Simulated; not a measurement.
# Calculated records

```
The perfect Ta wire along [111], 7 atoms a period
1.0
    11.49500    0.00000    0.00000
     0.00000   12.22200    0.00000
     0.00000    0.00000    2.75377
Ta
7
Direct
  0.50001 0.49998 0.00000
  0.30533 0.39447 0.30605
  0.50001 0.71074 0.30577
  0.69469 0.39447 0.30605
  0.30533 0.60549 0.69395
  0.50001 0.28922 0.69423
  0.69469 0.60549 0.69395
# method: DFT PBE, plane waves, PAW; relaxation of a wire's period; PAW set soft_1 (and 1 further level or step)
# program: unnamed code
# settings of one run: cutoff 420 eV, 1×1×28 k-mesh, Fermi-Dirac occupations, smearing width 0.05 eV, PAW set soft 1
# cost: 2 runs, 45 s in all on 4 threads of Arm Neoverse V2, shared host (the runs of this entry)
# notes: Values taken over the cell’s volume include its vacuum. Spin-orbit coupling is left out. Spin-orbit coupling is left out, which matters for the bands of heavy atoms.
# cell length, PBE: 2.754 Å
# ballistic conductance by band crossings, a lower bound, PBE: 9 G₀
```

[Logs are printed without paths, hosts, clocks, repeated set-up lines and the standing remarks that a program may print on its own settings, such as how far it seeks lower states.]

[Hosts, paths, dates, database ids (printed as entryN), source tags and the programs' standing remarks are cut or masked in the printed files.]
